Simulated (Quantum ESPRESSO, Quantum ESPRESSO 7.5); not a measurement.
# Pt(100), 5 layers against a metal electrode: a series in the charge of the slab

Wanted: a table for Pt(100), 5 layers against a metal electrode against the charge of the slab, and what can be fitted to it.

Method: plane-wave DFT, PBE, GBRV ultrasoft pseudopotentials, in Quantum ESPRESSO 7.5.

## (1) The structure

The structure is cubic, space group Fm-3m (No. 225). The conventional cell has a = 3.920 Å, b = 3.920 Å, c = 3.920 Å, α = 90.00°, β = 90.00°, γ = 90.00°. Pt has 12 Pt at 2.77 Å nearest.

Structure file:

```cif
data_structure
_symmetry_space_group_name_H-M 'Fm-3m'
_symmetry_Int_Tables_number 225
_cell_length_a 3.9200
_cell_length_b 3.9200
_cell_length_c 3.9200
_cell_angle_alpha 90.000
_cell_angle_beta 90.000
_cell_angle_gamma 90.000
_cell_volume 60.24
loop_
_atom_site_label
_atom_site_type_symbol
_atom_site_symmetry_multiplicity
_atom_site_Wyckoff_symbol
_atom_site_fract_x
_atom_site_fract_y
_atom_site_fract_z
_atom_site_occupancy
Pt1 Pt 4 a 0.00000 0.00000 0.00000 1
```

Set-up: The slab is relaxed neutral, then held. ESM with bc3: vacuum below and a metal electrode about 6 Å above the top atoms. Cold smearing of 0.02 Ry. Charges are set per cell from the starting area. The slabs take the lattice constants of the bulk relaxed by the same program.

Members 2, 3, 4.5, 6, 7 and 8 took the same steps and show in the table alone.

## (2) Variable-cell relaxation of the reference

The bulk crystal is relaxed in cell and atoms; the members are built on its lattice constants.

ref.vc.in

```
&control
  prefix = 'ref.vc'
  outdir = './out'
  pseudo_dir = './pseudo'
  nstep = 40
  forc_conv_thr = 0.0003
  calculation = 'vc-relax'
/
&system
  ibrav = 0
  nat = 1
  ntyp = 1
  ecutwfc = 50
  ecutrho = 250
  occupations = 'smearing'
  smearing = 'mv'
  degauss = 0.02
/
&electrons
  conv_thr = 1e-09
  mixing_beta = 0.4
  electron_maxstep = 120
/
&ions
/
&cell
  press_conv_thr = 0.3
/
ATOMIC_SPECIES
  Pt  195.0840  pt_pbe_v1.4.uspp.F.UPF
CELL_PARAMETERS angstrom
  0.00000000000000 1.96000000000000 1.96000000000000
  1.96000000000000 0.00000000000000 1.96000000000000
  1.96000000000000 1.96000000000000 0.00000000000000
ATOMIC_POSITIONS crystal
  Pt  0.000000000000 0.000000000000 0.000000000000
K_POINTS automatic
  18 18 18 0 0 0
```

Command:

```
> OMP_NUM_THREADS=1 mpirun -n 4 pw.x -nk 4 -in ref.vc.in > ref.vc.out
```

The program printed:

```text
Program PWSCF v.7.5 starts
[citation notice left out]

     Parallel version (MPI & OpenMP), running on       4 processor cores
     Number of MPI processes:                 4
     Threads/MPI process:                     1

     MPI processes distributed on     1 nodes
[...]
Current dimensions of program PWSCF are:
     Max number of different atomic species (ntypx) = 10
     Max number of k-points (npk) =  40000
     Max angular momentum in pseudopotentials (lmaxx) =  4
     Message from routine setup:
     using ibrav=0 with symmetry is DISCOURAGED, use correct ibrav instead

     K-points division:     npool     =       4
     Subspace diagonalization in iterative solution of the eigenvalue problem:
     a serial algorithm will be used

     G-vector sticks info
     --------------------
     sticks:   dense  smooth     PW     G-vecs:    dense   smooth      PW
     Sum         475     379    121                 6855     4909     941

     Using Slab Decomposition

     bravais-lattice index     =            0
     lattice parameter (alat)  =       5.2381  a.u.
     unit-cell volume          =     101.6237 (a.u.)^3
     number of atoms/cell      =            1
     number of atomic types    =            1
     number of electrons       =        16.00
     number of Kohn-Sham states=           12
     kinetic-energy cutoff     =      50.0000  Ry
     charge density cutoff     =     250.0000  Ry
     scf convergence threshold =      1.0E-09
     mixing beta               =       0.4000
     number of iterations used =            8  plain     mixing
     energy convergence thresh.=      1.0E-04
     force convergence thresh. =      3.0E-04
     press convergence thresh. =      3.0E-01
     Exchange-correlation=  SLA  PW   PBX  PBC
                           (   1   4   3   4   0   0   0)
     nstep                     =           40

     celldm(1)=   5.238054  celldm(2)=   0.000000  celldm(3)=   0.000000
     celldm(4)=   0.000000  celldm(5)=   0.000000  celldm(6)=   0.000000

     crystal axes: (cart. coord. in units of alat)
               a(1) = (   0.000000   0.707107   0.707107 )
               a(2) = (   0.707107   0.000000   0.707107 )
               a(3) = (   0.707107   0.707107   0.000000 )

     reciprocal axes: (cart. coord. in units 2 pi/alat)
               b(1) = ( -0.707107  0.707107  0.707107 )
               b(2) = (  0.707107 -0.707107  0.707107 )
               b(3) = (  0.707107  0.707107 -0.707107 )

     PseudoPot. # 1 for Pt read from file:
     ./pseudo/pt_pbe_v1.4.uspp.F.UPF
     Pseudo is Ultrasoft + core correction, Zval = 16.0
     Generated by new atomic code, or converted to UPF format
     Using radial grid of  985 points,  6 beta functions with:
                l(1) =   0
                l(2) =   0
                l(3) =   1
                l(4) =   1
                l(5) =   2
                l(6) =   2
     Q(r) pseudized with  8 coefficients,  rinner =    1.300   1.300   1.300
                                                       1.300   1.300

     atomic species   valence    mass     pseudopotential
     Pt               16.00   195.08400     Pt( 1.00)

     48 Sym. Ops., with inversion, found

   Cartesian axes

     site n.     atom                  positions (alat units)
         1        Pt     tau(   1) = (   0.0000000   0.0000000   0.0000000  )

     number of k points=   195  Marzari-Vanderbilt smearing, width (Ry)=  0.0200

     Number of k-points >= 100: set verbosity='high' to print them.

     Dense  grid:     6855 G-vectors     FFT dimensions: (  27,  27,  27)

     Smooth grid:     4909 G-vectors     FFT dimensions: (  24,  24,  24)

     Estimated max dynamical RAM per process >      17.74 MB

     Estimated total dynamical RAM >      65.95 MB

     Initial potential from superposition of free atoms

     starting charge      15.5000, renormalised to      16.0000

     negative rho (up, down):  1.911E-01 0.000E+00
     Starting wfcs are   12 randomized atomic wfcs

     total cpu time spent up to now is        0.7 secs

     per-process dynamical memory:    16.8 Mb

     Self-consistent Calculation

     iteration #  1     ecut=    50.00 Ry     beta= 0.40
     Davidson diagonalization with overlap
     ethr =  1.00E-02,  avg # of iterations =  4.5

     negative rho (up, down):  1.811E-01 0.000E+00

     total cpu time spent up to now is        1.4 secs

     total energy              =    -210.60363711 Ry
     estimated scf accuracy    <       0.72125472 Ry

     iteration #  2     ecut=    50.00 Ry     beta= 0.40
[...]
negative rho (up, down):  1.793E-01 0.000E+00

[...]
total energy              =    -210.69054647 Ry
     estimated scf accuracy    <       0.02212487 Ry

     iteration #  3     ecut=    50.00 Ry     beta= 0.40
[...]
negative rho (up, down):  1.786E-01 0.000E+00

[...]
total energy              =    -210.69495324 Ry
     estimated scf accuracy    <       0.00117710 Ry

     iteration #  4     ecut=    50.00 Ry     beta= 0.40
[...]
negative rho (up, down):  1.785E-01 0.000E+00

[...]
total energy              =    -210.69500199 Ry
     estimated scf accuracy    <       0.00040287 Ry

     iteration #  5     ecut=    50.00 Ry     beta= 0.40
[...]
negative rho (up, down):  1.785E-01 0.000E+00

[...]
total energy              =    -210.69509007 Ry
     estimated scf accuracy    <       0.00000079 Ry

     iteration #  6     ecut=    50.00 Ry     beta= 0.40
[...]
negative rho (up, down):  1.785E-01 0.000E+00

[...]
total energy              =    -210.69509062 Ry
     estimated scf accuracy    <       0.00000012 Ry

     iteration #  7     ecut=    50.00 Ry     beta= 0.40
[...]
negative rho (up, down):  1.785E-01 0.000E+00

[...]
total energy              =    -210.69509070 Ry
     estimated scf accuracy    <       0.00000002 Ry

     iteration #  8     ecut=    50.00 Ry     beta= 0.40
[...]
negative rho (up, down):  1.785E-01 0.000E+00

[...]
End of self-consistent calculation

     Number of k-points >= 100: set verbosity='high' to print the bands.

     the Fermi energy is    22.6278 ev

!    total energy              =    -210.69509073 Ry
     estimated scf accuracy    <          4.3E-11 Ry
     smearing contrib. (-TS)   =      -0.00048502 Ry
[...]
The total energy is F=E-TS. E is the sum of the following terms:
     one-electron contribution =     -23.57605738 Ry
     hartree contribution      =      25.64334862 Ry
     xc contribution           =     -56.88086758 Ry
     ewald contribution        =    -155.88196395 Ry

     convergence has been achieved in   6 iterations

     negative rho (up, down):  1.794E-01 0.000E+00

     Forces acting on atoms (cartesian axes, Ry/au):

     atom    1 type  1   force =     0.00000000    0.00000000    0.00000000

     Total force =     0.000000     Total SCF correction =     0.000000

     Computing stress (Cartesian axis) and pressure

     negative rho (up, down):  1.794E-01 0.000E+00
          total   stress  (Ry/bohr**3)                   (kbar)     P=      -34.29
  -0.00023313  -0.00000000  -0.00000000          -34.29       -0.00       -0.00
  -0.00000000  -0.00023313   0.00000000           -0.00      -34.29        0.00
   0.00000000  -0.00000000  -0.00023313            0.00       -0.00      -34.29

     Energy error            =      9.6E-04 Ry
     Gradient error          =      0.0E+00 Ry/Bohr
     Cell gradient error     =      3.4E+01 kbar

     number of scf cycles    =   2
     number of bfgs steps    =   1

     enthalpy           old  =    -210.6950907321 Ry
     enthalpy           new  =    -210.6960547961 Ry

     CASE: enthalpy          _new < enthalpy          _old

     new trust radius        =       0.0089598959 bohr
     new conv_thr            =            1.0E-11 Ry

     new unit-cell volume =    105.33890 a.u.^3 (    15.60961 Ang^3 )
     density =     20.75289 g/cm^3

CELL_PARAMETERS (angstrom)
  -0.000000000   1.983599823   1.983599823
   1.983599823  -0.000000000   1.983599823
   1.983599823   1.983599823  -0.000000000

ATOMIC_POSITIONS (crystal)
Pt               0.0000000000        0.0000000000        0.0000000000

[...]
NEW-OLD atomic charge density approx. for the potential
     New effective cutoffs (rho, wfc):  243.74   48.81

     negative rho (up, down):  1.791E-01 0.000E+00

     total cpu time spent up to now is        8.9 secs

     per-process dynamical memory:    24.0 Mb

     Self-consistent Calculation

     iteration #  1     ecut=    50.00 Ry     beta= 0.40
     Davidson diagonalization with overlap
     ethr =  1.00E-06,  avg # of iterations =  3.1

     Threshold (ethr) on eigenvalues was too large:
     Diagonalizing with lowered threshold

     Davidson diagonalization with overlap
     ethr =  8.95E-08,  avg # of iterations =  1.0

     negative rho (up, down):  1.792E-01 0.000E+00

     total cpu time spent up to now is       10.0 secs

     total energy              =    -210.69622846 Ry
     estimated scf accuracy    <       0.00001410 Ry

[...]
iteration #  6     ecut=    50.00 Ry     beta= 0.40
[...]
negative rho (up, down):  1.792E-01 0.000E+00

[...]
End of self-consistent calculation

     Number of k-points >= 100: set verbosity='high' to print the bands.

     the Fermi energy is    21.5581 ev

!    total energy              =    -210.69623111 Ry
     estimated scf accuracy    <          4.9E-12 Ry
     smearing contrib. (-TS)   =      -0.00050585 Ry
     internal energy E=F+TS    =    -210.69572526 Ry

     The total energy is F=E-TS. E is the sum of the following terms:
     one-electron contribution =     -22.58122106 Ry
     hartree contribution      =      25.34126355 Ry
     xc contribution           =     -56.89486485 Ry
     ewald contribution        =    -156.56090290 Ry

     convergence has been achieved in   6 iterations

     negative rho (up, down):  1.792E-01 0.000E+00

     Forces acting on atoms (cartesian axes, Ry/au):

     atom    1 type  1   force =     0.00000000    0.00000000    0.00000000

     Total force =     0.000000     Total SCF correction =     0.000000

     Computing stress (Cartesian axis) and pressure

     negative rho (up, down):  1.792E-01 0.000E+00
          total   stress  (Ry/bohr**3)                   (kbar)     P=       -2.73
  -0.00001858   0.00000000   0.00000000           -2.73        0.00        0.00
   0.00000000  -0.00001858   0.00000000            0.00       -2.73        0.00
  -0.00000000   0.00000000  -0.00001858           -0.00        0.00       -2.73

     Energy error            =      1.8E-04 Ry
     Gradient error          =      0.0E+00 Ry/Bohr
     Cell gradient error     =      2.7E+00 kbar

     number of scf cycles    =   3
     number of bfgs steps    =   2

     enthalpy           old  =    -210.6960547961 Ry
     enthalpy           new  =    -210.6962311133 Ry

     CASE: enthalpy          _new < enthalpy          _old

     new trust radius        =       0.0007668842 bohr
     new conv_thr            =            1.0E-11 Ry

     new unit-cell volume =    105.22088 a.u.^3 (    15.59213 Ang^3 )
     density =     20.77617 g/cm^3

CELL_PARAMETERS (angstrom)
  -0.000000000   1.982858752   1.982858752
   1.982858752  -0.000000000   1.982858752
   1.982858752   1.982858752  -0.000000000

ATOMIC_POSITIONS (crystal)
Pt               0.0000000000        0.0000000000        0.0000000000

[...]
NEW-OLD atomic charge density approx. for the potential
     New effective cutoffs (rho, wfc):  243.92   48.85

     negative rho (up, down):  1.792E-01 0.000E+00

     total cpu time spent up to now is       12.7 secs

     per-process dynamical memory:    24.0 Mb

[...]
!    total energy              =    -210.69623216 Ry
[...]
Total force =     0.000000     Total SCF correction =     0.000000
[...]
Self-consistent Calculation

     iteration #  1     ecut=    50.00 Ry     beta= 0.40
     Davidson diagonalization with overlap
     ethr =  1.00E-06,  avg # of iterations = 11.4

     negative rho (up, down):  1.818E-01 0.000E+00

     total cpu time spent up to now is       16.9 secs

     total energy              =    -210.59035520 Ry
     estimated scf accuracy    <       0.77193428 Ry

[...]
iteration #  9     ecut=    50.00 Ry     beta= 0.40
[...]
negative rho (up, down):  1.791E-01 0.000E+00

[...]
End of self-consistent calculation

     Number of k-points >= 100: set verbosity='high' to print the bands.

     the Fermi energy is    21.5909 ev

!    total energy              =    -210.69627106 Ry
     estimated scf accuracy    <          2.5E-12 Ry
     smearing contrib. (-TS)   =      -0.00050511 Ry
     internal energy E=F+TS    =    -210.69576595 Ry

     The total energy is F=E-TS. E is the sum of the following terms:
     one-electron contribution =     -22.49568724 Ry
     hartree contribution      =      25.31543055 Ry
     xc contribution           =     -56.89609356 Ry
     ewald contribution        =    -156.61941571 Ry

     convergence has been achieved in   9 iterations

     negative rho (up, down):  1.791E-01 0.000E+00

     Forces acting on atoms (cartesian axes, Ry/au):

     atom    1 type  1   force =     0.00000000    0.00000000    0.00000000

     Total force =     0.000000     Total SCF correction =     0.000000

     Computing stress (Cartesian axis) and pressure

     negative rho (up, down):  1.791E-01 0.000E+00
          total   stress  (Ry/bohr**3)                   (kbar)     P=        0.64
   0.00000434  -0.00000000  -0.00000000            0.64       -0.00       -0.00
  -0.00000000   0.00000434  -0.00000000           -0.00        0.64       -0.00
  -0.00000000  -0.00000000   0.00000434           -0.00       -0.00        0.64

[...]
=------------------------------------------------------------------------------=
   JOB DONE.
=------------------------------------------------------------------------------=
```

Wall time 22 s (4 MPI ranks of Arm Neoverse V1, shared host); peak memory 0.22 GiB.

Relaxation path:

| step | energy less that of the first step (eV) | largest force (eV/Å) | volume (Å³) |
| --- | --- | --- | --- |
| 1 | 0.0000 | 0.0000 | 15.06 |
| 2 | -0.0131 | 0.0000 | 15.81 |
| 3 | -0.0155 | 0.0000 | 15.61 |
| 4 | -0.0155 | 0.0000 | 15.59 |
| 5 | -0.0161 | 0.0000 | 15.59 |

| conventional cell, symmetrised | before | after | change |
| --- | --- | --- | --- |
| a (Å) | 3.920 | 3.966 | +1.2 % |
| b (Å) | 3.920 | 3.966 | +1.2 % |
| c (Å) | 3.920 | 3.966 | +1.2 % |
| volume (Å³/atom) | 15.06 | 15.59 | +3.5 % |

Final coordinates:

```
Pt
1.0
     0.00000    1.98286    1.98286
     1.98286    0.00000    1.98286
     1.98286    1.98286    0.00000
Pt
1
Direct
  0.00000 0.00000 0.00000
```

 The last row is no step: it is a fresh SCF in the final cell with a new plane-wave basis, -1 meV from the row before.

This step gave:

```
free energy  : -2866.6688 eV
Fermi energy : 21.59 eV
```

[end of part 1 of 4]

[Logs are printed without paths, hosts, clocks, repeated set-up lines and the standing remarks that a program may print on its own settings, such as how far it seeks lower states.]

[Hosts, paths, dates, database ids (printed as entryN), source tags and the programs' standing remarks are cut or masked in the printed files.]

[Maps of the electrostatic potential energy from the unnamed code leave out the sawtooth potential of an applied field or a dipole correction, so their vacuum need not be flat; planar profiles and work functions include it.]
